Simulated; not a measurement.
**Simulated STM of Pt(110)-(1x3)-Ag surface alloy**

What would an STM show on Pt(110)-(1x3)-Ag surface alloy at several biases?

Method: plane-wave DFT, PBE, built-in PAW, in the first sound run; inputs show where later runs differ.

Most raw output is cut from this account.

### 1. Set-up

The cell holds 15 atoms: 14 Pt and 1 Ag. Cell: a = 11.760 Å, b = 2.772 Å, c = 22.988 Å, α = 90.0°, β = 90.0°, γ = 90.0°. Vacuum lies along c.

### 2. Relaxation

The structure is relaxed first, because levels and dipoles at a surface follow the positions of the outer atoms.

Input file input.yaml:

```yaml
crystal:
  lattice:
    - [11.76, 0.0, 0.0]
    - [0.0, 2.7718585823, 0.0]
    - [0.0, 0.0, 22.9877171645]
  atoms:
    - { symbol: Pt, position: [0.0, 0.0, 0.3697626841] }
    - { symbol: Pt, position: [0.33333333, 0.0, 0.3697626841] }
    - { symbol: Pt, position: [0.66666667, 0.0, 0.3697626841] }
    - { symbol: Pt, position: [0.16666667, 0.5, 0.4300526764] }
    - { symbol: Pt, position: [0.5, 0.5, 0.4300526764] }
    - { symbol: Pt, position: [0.83333333, 0.5, 0.4300526764] }
    - { symbol: Pt, position: [0.0, 0.0, 0.4903426687] }
    - { symbol: Pt, position: [0.33333333, 0.0, 0.4903426687] }
    - { symbol: Pt, position: [0.66666667, 0.0, 0.4903426687] }
    - { symbol: Pt, position: [0.16666667, 0.5, 0.550632661] }
    - { symbol: Pt, position: [0.5, 0.5, 0.550632661] }
    - { symbol: Pt, position: [0.83333333, 0.5, 0.550632661] }
    - { symbol: Pt, position: [0.0, 0.0, 0.6109226533] }
    - { symbol: Pt, position: [0.33333333, 0.0, 0.6109226533] }
    - { symbol: Ag, position: [0.66666667, 0.0, 0.6302373159] }
kpoints:
  mp_grid: { grid: [3, 10, 1] }
hamiltonian:
  xc: pbe
scf:
  occupations: { method: fermi_dirac, width: 0.1 }
  convergence: { dr2_threshold: 1.0e-08 }
efield:
  axis: 3
  dipole_correction: true
  ramp_position: 0.97
  ramp_width: 0.06
relax:
  f_tol: 0.015
  max_steps: 90
  constraints: [{ sites: [0, 1, 2, 3, 4, 5] }]
output:
  write_potential: true
  write_density: true
  volumetric_format: npy
```

Launch:

```sh
dft run input.yaml --threads 4 --pin off --max-ram 6144MiB --backend cpu --events-out ev --progress --plain --runs-dir out
```

It took 3.1 min on 4 threads of Arm Neoverse V2, shared host; peak memory 2.8 GiB; 12 min of CPU time.

Relaxation path:

| step | energy less that of the first step (eV) | largest force component (eV/Å) |
| --- | --- | --- |
| 1 | 0.0000 | 1.2546 |
| 2 | -0.4539 | 0.3628 |
| 3 | -0.4719 | 0.0570 |
| 4 | -0.4733 | 0.0150 |

Forces are held to the 4 operations that the run works with; a distortion that breaks them can't arise in this run.

The atoms that moved most (Å):

| atom | dx | dy | dz | length |
| --- | --- | --- | --- | --- |
| Pt10 | 0.000 | 0.000 | 0.206 | 0.206 |
| Pt11 | 0.081 | 0.000 | 0.174 | 0.192 |
| Pt12 | -0.081 | 0.000 | 0.174 | 0.192 |
| Pt9 | 0.000 | 0.000 | 0.108 | 0.108 |
| Pt14 | 0.068 | 0.000 | -0.024 | 0.072 |
| Pt13 | -0.068 | 0.000 | -0.024 | 0.072 |
| Ag15 | 0.000 | 0.000 | -0.068 | 0.068 |
| Pt7 | 0.004 | 0.000 | 0.023 | 0.024 |

This step gave:

- energy at zero smearing: -182905.6704 eV
- work function, upper face: 4.929 eV
- work function, lower face: 5.334 eV
- dipole along the normal: 0.07290 e·Å
- step between the vacuum levels: -0.4047 eV

The relaxation took 4 steps and lowered the energy by 0.47 eV; the largest force on the free atoms ends at 0.015 eV/Å.

The work function of the upper face is 4.93 eV.

### 3. Images and spectra

This step: plane-wave DFT, PBE, built-in PAW; Tersoff-Hamann images.

In the Tersoff-Hamann model the current follows the density of the states between the Fermi level and the bias, at the tip's place. That density is a faint tail, so the mesh is dense, empty bands are added and converged tightly, and narrow windows give the spectrum.

Input file input.yaml:

```yaml
crystal:
  lattice:
    - [11.76, 0.0, 0.0]
    - [0.0, 2.7718585823, 0.0]
    - [0.0, 0.0, 22.9877171645]
  atoms:
    - { symbol: Pt, position: [1.7e-09, 0.0, 0.3697626841] }
    - { symbol: Pt, position: [0.3333333317, 0.0, 0.3697626841] }
    - { symbol: Pt, position: [0.6666666667, 0.0, 0.3697626841] }
    - { symbol: Pt, position: [0.1666666667, 0.5, 0.4300526764] }
    - { symbol: Pt, position: [0.5000000017, 0.5, 0.4300526764] }
    - { symbol: Pt, position: [0.8333333317, 0.5, 0.4300526764] }
    - { symbol: Pt, position: [0.0003340064, 0.0, 0.4913588063] }
    - { symbol: Pt, position: [0.3329993269, 0.0, 0.4913588063] }
    - { symbol: Pt, position: [0.6666666667, 0.0, 0.4950526458] }
    - { symbol: Pt, position: [0.1666666667, 0.5, 0.5596089645] }
    - { symbol: Pt, position: [0.5069049267, 0.5, 0.5581907154] }
    - { symbol: Pt, position: [0.8264284067, 0.5, 0.5581907154] }
    - { symbol: Pt, position: [-0.0057901894, 0.0, 0.6098689704] }
    - { symbol: Pt, position: [0.3391235227, 0.0, 0.6098689704] }
    - { symbol: Ag, position: [0.6666666667, 0.0, 0.6272975446] }
kpoints:
  mp_grid: { grid: [6, 22, 1] }
hamiltonian:
  xc: pbe
scf:
  occupations: { method: fermi_dirac, width: 0.05 }
  convergence: { dr2_threshold: 1.0e-09 }
  n_extra_bands: 30
efield:
  axis: 3
  dipole_correction: true
  ramp_position: 0.97
  ramp_width: 0.06
output:
  band_densities:
    - { e_range: [-0.05, 0] }
    - { e_range: [-0.4, 0] }
    - { e_range: [-1.2, 0] }
    - { e_range: [0, 0.05] }
    - { e_range: [0, 0.4] }
    - { e_range: [0, 1.2] }
    - { e_range: [-2.0, -1.8] }
    - { e_range: [-1.8, -1.6] }
    - { e_range: [-1.6, -1.4] }
    - { e_range: [-1.4, -1.2] }
    - { e_range: [-1.2, -1.0] }
    - { e_range: [-1.0, -0.8] }
    - { e_range: [-0.8, -0.6] }
    - { e_range: [-0.6, -0.4] }
    - { e_range: [-0.4, -0.2] }
    - { e_range: [-0.2, 0.0] }
    - { e_range: [0.0, 0.2] }
    - { e_range: [0.2, 0.4] }
    - { e_range: [0.4, 0.6] }
    - { e_range: [0.6, 0.8] }
    - { e_range: [0.8, 1.0] }
    - { e_range: [1.0, 1.2] }
    - { e_range: [1.2, 1.4] }
    - { e_range: [1.4, 1.6] }
    - { e_range: [1.6, 1.8] }
    - { e_range: [1.8, 2.0] }
  band_residual_tolerance: 0.0001
  dos: { projected: true, e_range: [-5, 4] }
  write_potential: true
  write_density: true
  volumetric_format: npy
```

Wall time 4.4 min (4 threads); peak memory 4.7 GiB.

Numbers from this step:

- energy at zero smearing: -182905.6617 eV
- work function, upper face: 4.933 eV
- work function, lower face: 5.351 eV
- dipole along the normal: 0.07519 e·Å
- decay constant at -0.05 V: 1.145 Å⁻¹
- decay constant at -0.4 V: 1.169 Å⁻¹
- decay constant at -1.2 V: 1.217 Å⁻¹
- decay constant at +0.05 V: 1.155 Å⁻¹
- decay constant at +0.4 V: 1.159 Å⁻¹
- decay constant at +1.2 V: 1.154 Å⁻¹
- step between the vacuum levels: -0.4174 eV

Tip height over the top atom over a1 and a2. Constant current at the density 3.026e-07 e/Å^3, sample bias +0.05 V.

Ten even steps from '_' (4.03 Å) to '@' (4.74 Å):
```
++==--..____..--==++******####%%@@@@@@@@@@%%##******++
++==--..____..--==++******####%%@@@@@@@@@@%%##******++
++==--..____..--==++++****####%%@@@@@@@@@@%%##******++
++==--..____..--==++++****####%%@@@@@@@@@@%%##******++
++==::..____..--==++++****####%%@@@@@@@@@@%%##******++
++==::..____..--==++++****####%%@@@@@@@@@@%%##******++
++==::..____..--==++++****####%%@@@@@@@@@@%%##******++
++==::..____..--==++++****####%%@@@@@@@@@@%%##******++
++==::..____..::==++++****####%%@@@@@@@@@@%%##******++
++==::..____..::==++++****####%%@@@@@@@@@@%%##******++
++==::..____..::==++++****####%%@@@@@@@@@@%%##******++
++==::..____..--==++++****####%%@@@@@@@@@@%%##******++
++==::..____..--==++++****####%%@@@@@@@@@@%%##******++
++==::..____..--==++++****####%%@@@@@@@@@@%%##******++
++==::..____..--==++++****####%%@@@@@@@@@@%%##******++
++==--..____..--==++++****####%%@@@@@@@@@@%%##******++
++==--..____..--==++++****####%%@@@@@@@@@@%%##******++
++==--..____..--==++******####%%@@@@@@@@@@%%##******++
++==--..____..--==++******####%%@@@@@@@@@@%%##******++
++==--..____..--==++******####%%@@@@@@@@@@%%##******++
```
Columns: a1 from 0 to 0.975; rows upwards: a2 from 0 to 0.95.

Tip height over the top atom over a1 and a2. Constant current at the density 8.054e-05 e/Å^3, sample bias +0.4 V.

Ten even steps from '_' (2.67 Å) to '@' (3.19 Å):
```
%%##++--....--++##%%%%##**++++##%%@@@@@@##**++++**##%%
%%##++--....--++##%%%%##++++++**%%@@@@@@##**++++**##%%
####++--....--++##%%####++==++**%%@@@@@@##**++++**##%%
##**++::....--++**####**++==++**%%@@@@@@##**==++**####
##**==::____::++**####**++==++**%%@@@@@@##++====++####
##**==::____::==**####**++====**%%@@@@%%##++====++**##
**++==::____::==********======**%%@@@@%%##++====++****
**++==..____::==++****++======**%%@@@@%%##++====++****
**++--..____..==++****++==--==**%%@@@@%%##++====++****
**++--..____..==++****++==--==**%%@@@@%%##++====++****
**++--..____..==++****++==--==**%%@@@@%%##++====++****
**++==..____::==++****++======**%%@@@@%%##++====++****
**++==::____::==********======**%%@@@@%%##++====++****
##**==::____::==**####**++====**%%@@@@%%##++====++**##
##**==::____::++**####**++==++**%%@@@@@@##++====++####
##**++::....--++**####**++==++**%%@@@@@@##**==++**####
####++--....--++##%%####++==++**%%@@@@@@##**++++**##%%
%%##++--....--++##%%%%##++++++**%%@@@@@@##**++++**##%%
%%##++--....--++##%%%%##**++++##%%@@@@@@##**++++**##%%
%%##++--....--++##%%%%##**++++##%%@@@@@@%%**++++**##%%
```
Columns: a1 from 0 to 0.975; rows upwards: a2 from 0 to 0.95.

Tip height over the top atom over a1 and a2. Constant current at the density 2.543e-06 e/Å^3, sample bias +0.4 V.

Ten even steps from '_' (4.32 Å) to '@' (4.63 Å):
```
++==--..____..--==++**++++++**##%%@@@@@@%%##**++++**++
++==--..____..--==++**++++++**##%%@@@@@@%%##**++++++++
++==--..____..--==++++++++++**##%%@@@@@@%%##**++++++++
++==--..____..--==++++++++++**##%%@@@@@@%%##**++++++++
++==::..____..--==++++++++++**##%%@@@@@@%%##++++++++++
++==::..____..::==++++++++++**##%%@@@@@@%%##++++++++++
++==::..____..::==++++++++++**##%%@@@@@@%%**++++++++++
++==::..____..::==++++++++++**##%%@@@@@@%%**++++++++++
====::..____..::==++++++++++**##%%@@@@@@%%**++++++++++
==--::..____..::==++++++++++**##%%@@@@@@%%**++++++++++
====::..____..::==++++++++++**##%%@@@@@@%%**++++++++++
++==::..____..::==++++++++++**##%%@@@@@@%%**++++++++++
++==::..____..::==++++++++++**##%%@@@@@@%%**++++++++++
++==::..____..::==++++++++++**##%%@@@@@@%%##++++++++++
++==::..____..--==++++++++++**##%%@@@@@@%%##++++++++++
++==--..____..--==++++++++++**##%%@@@@@@%%##**++++++++
++==--..____..--==++++++++++**##%%@@@@@@%%##**++++++++
++==--..____..--==++**++++++**##%%@@@@@@%%##**++++++++
++==--..____..--==++**++++++**##%%@@@@@@%%##**++++**++
++==--..____..--==++**++++++**##%%@@@@@@%%##**++++**++
```
Columns: a1 from 0 to 0.975; rows upwards: a2 from 0 to 0.95.

Tip height over the top atom over a1 and a2. Constant current at the density 7.998e-05 e/Å^3, sample bias -0.4 V.

Values in Å, 12 rows by 16 columns, each cell a mean:
```
3.13 2.98 2.77 2.79 3.02 3.14 3.11 2.97 2.89 3.01 3.11 3.09 2.96 2.89 3.02 3.14
3.12 2.98 2.76 2.78 3.01 3.13 3.10 2.96 2.89 3.00 3.11 3.08 2.95 2.89 3.01 3.13
3.11 2.96 2.75 2.77 2.99 3.11 3.09 2.95 2.88 2.99 3.10 3.08 2.95 2.88 3.00 3.11
3.09 2.94 2.73 2.75 2.98 3.10 3.07 2.93 2.87 2.98 3.09 3.07 2.94 2.86 2.98 3.10
3.08 2.93 2.72 2.74 2.96 3.08 3.06 2.92 2.86 2.98 3.09 3.06 2.93 2.86 2.97 3.08
3.07 2.92 2.71 2.73 2.96 3.08 3.05 2.91 2.85 2.97 3.08 3.06 2.93 2.85 2.97 3.08
3.07 2.93 2.71 2.74 2.96 3.08 3.06 2.92 2.86 2.98 3.08 3.06 2.93 2.85 2.97 3.08
3.09 2.94 2.73 2.75 2.97 3.09 3.07 2.93 2.86 2.98 3.09 3.06 2.93 2.86 2.98 3.09
3.10 2.95 2.74 2.76 2.99 3.11 3.08 2.94 2.87 2.99 3.10 3.07 2.94 2.87 2.99 3.11
3.12 2.97 2.76 2.78 3.00 3.12 3.10 2.95 2.88 3.00 3.10 3.08 2.95 2.88 3.01 3.12
3.13 2.98 2.77 2.79 3.01 3.13 3.11 2.96 2.89 3.00 3.11 3.09 2.96 2.89 3.02 3.13
3.13 2.99 2.77 2.79 3.02 3.14 3.11 2.97 2.89 3.01 3.11 3.09 2.96 2.90 3.02 3.14
```
Columns: a1 from 0 to 0.975; rows upwards: a2 from 0 to 0.95.

Density over a1 and a2. Constant height 4.5 Å over the top atom, sample bias +0.4 V.

Ten even steps from '_' (1.70 × 1e-6 e/Å³) to '@' (3.52 × 1e-6 e/Å³):
```
==--::..____..::--==========++**%%@@@@@@##**++========
==--::______..::--==========++**%%@@@@@@##**++========
==--::______..::--==========++**%%@@@@@@##**==========
==--::______..::--==========++**%%@@@@@@##**==========
==--..________::--==========++**%%@@@@@@##**==========
==--..________::--==========++**%%@@@@@@##**==========
==--..________..--==========++**%%@@@@@@##++==========
----..________..--==========++**%%@@@@@@##++==========
--::..________..----========++**%%@@@@@@##++==========
--::..________..----========++**%%@@@@@@##++==========
--::..________..----========++**%%@@@@@@##++==========
----..________..--==========++**%%@@@@@@##++==========
==--..________..--==========++**%%@@@@@@##++==========
==--..________::--==========++**%%@@@@@@##**==========
==--..________::--==========++**%%@@@@@@##**==========
==--::______..::--==========++**%%@@@@@@##**==========
==--::______..::--==========++**%%@@@@@@##**==========
==--::______..::--==========++**%%@@@@@@##**++========
==--::..____..::--==========++**%%@@@@@@##**++========
==--::..____..::--==++======++**%%@@@@@@##**++========
```
Columns: a1 from 0 to 0.975; rows upwards: a2 from 0 to 0.95.

Table of local density of states 4 A over the top atom by energy, zero at the Fermi level; values in e/(Å³ eV):

| energy (eV) | mean over the cell | over Ag (atom 15) | over Pt (atom 13) |
| --- | --- | --- | --- |
| -1.90 | 2.3e-6 | 4.2e-6 | 2.2e-6 |
| -1.70 | 4.5e-6 | 1.0e-5 | 3.2e-6 |
| -1.50 | 7.5e-6 | 1.8e-5 | 4.4e-6 |
| -1.30 | 4.1e-6 | 8.3e-6 | 3.6e-6 |
| -1.10 | 6.8e-6 | 1.4e-5 | 5.5e-6 |
| -0.90 | 4.3e-6 | 8.0e-6 | 4.4e-6 |
| -0.70 | 4.8e-6 | 6.9e-6 | 6.1e-6 |
| -0.50 | 5.3e-6 | 7.3e-6 | 5.8e-6 |
| -0.30 | 7.5e-6 | 1.5e-5 | 6.9e-6 |
| -0.10 | 3.2e-5 | 3.5e-5 | 4.0e-5 |
| -0.03 | 5.3e-5 | 3.2e-5 | 7.8e-5 |
| 0.03 | 1.9e-5 | 3.6e-5 | 1.7e-5 |
| 0.10 | 2.3e-5 | 2.8e-5 | 2.6e-5 |
| 0.30 | 1.8e-5 | 3.1e-5 | 1.7e-5 |
| 0.50 | 1.4e-5 | 3.3e-5 | 9.2e-6 |
| 0.70 | 1.3e-5 | 2.4e-5 | 1.1e-5 |
| 0.90 | 1.6e-5 | 3.7e-5 | 1.1e-5 |
| 1.10 | 1.2e-5 | 3.1e-5 | 6.2e-6 |
| 1.30 | 1.7e-5 | 4.0e-5 | 1.0e-5 |
| 1.50 | 6.8e-5 | 1.9e-4 | 2.3e-5 |
| 1.70 | 1.1e-4 | 3.1e-4 | 4.0e-5 |
| 1.90 | 1.5e-4 | 3.3e-4 | 9.7e-5 |

States from -1.2 to 0 eV. The planar mean of the window's density by height over the top atom:

| height over the top atom (Å) | planar mean of the window's density (e/Å³) |
| --- | --- |
| 1.50 | 0.00481 |
| 1.75 | 0.00267 |
| 2.00 | 0.00148 |
| 2.25 | 8.2e-4 |
| 2.50 | 4.5e-4 |
| 2.75 | 2.5e-4 |
| 3.00 | 1.4e-4 |
| 3.25 | 7.5e-5 |
| 3.50 | 4.1e-5 |
| 3.75 | 2.2e-5 |
| 4.00 | 1.2e-5 |
| 4.25 | 6.6e-6 |
| 4.50 | 3.6e-6 |
| 4.75 | 1.9e-6 |
| 5.00 | 1.1e-6 |
| 5.25 | 5.7e-7 |
| 5.50 | 3.1e-7 |
| 5.75 | 1.7e-7 |
| 6.00 | 9.2e-8 |
| 6.25 | 5.1e-8 |
| 6.50 | 2.8e-8 |
| 6.75 | 1.5e-8 |
| 7.00 | 8.6e-9 |

Projected DOS per atom over height of the atomic layer and energy from the Fermi level. Layers: Pt3 Pt3 Pt3 Pt3 AgPt2 from below.

Values in states/eV, 22 rows by 5 columns, each cell a mean:
```
0.15 0.18 0.17 0.18 0.15
0.17 0.19 0.18 0.19 0.17
0.23 0.24 0.24 0.25 0.21
0.27 0.25 0.21 0.25 0.25
0.29 0.30 0.23 0.28 0.28
0.28 0.30 0.21 0.30 0.28
0.26 0.26 0.24 0.26 0.24
0.29 0.26 0.26 0.27 0.27
0.49 0.45 0.50 0.51 0.47
2.15 1.77 1.89 1.37 1.39
2.60 1.73 1.55 1.67 1.59
2.26 1.52 1.09 1.80 1.46
2.05 1.47 1.27 1.88 1.31
2.16 1.43 1.49 1.85 1.56
2.17 1.09 1.46 1.08 1.58
1.82 1.21 1.30 1.53 1.55
2.04 1.54 1.58 1.54 2.10
1.81 1.55 1.87 1.44 2.51
1.38 1.57 1.39 1.28 2.41
1.47 2.15 1.45 1.87 2.51
1.07 1.64 1.18 1.50 2.06
0.65 1.38 1.27 1.40 1.23
```
Columns: height of the atomic layer (Å) from 8.5 to 14.2 (not evenly spaced); rows upwards: energy from the Fermi level (eV) from -4.97 to 3.92.

[end of part 1 of 2]

[Logs are printed without paths, hosts, clocks, repeated set-up lines and the standing remarks that a program may print on its own settings, such as how far it seeks lower states.]

[Hosts, paths, dates, database ids (printed as entryN), source tags and the programs' standing remarks are cut or masked in the printed files.]
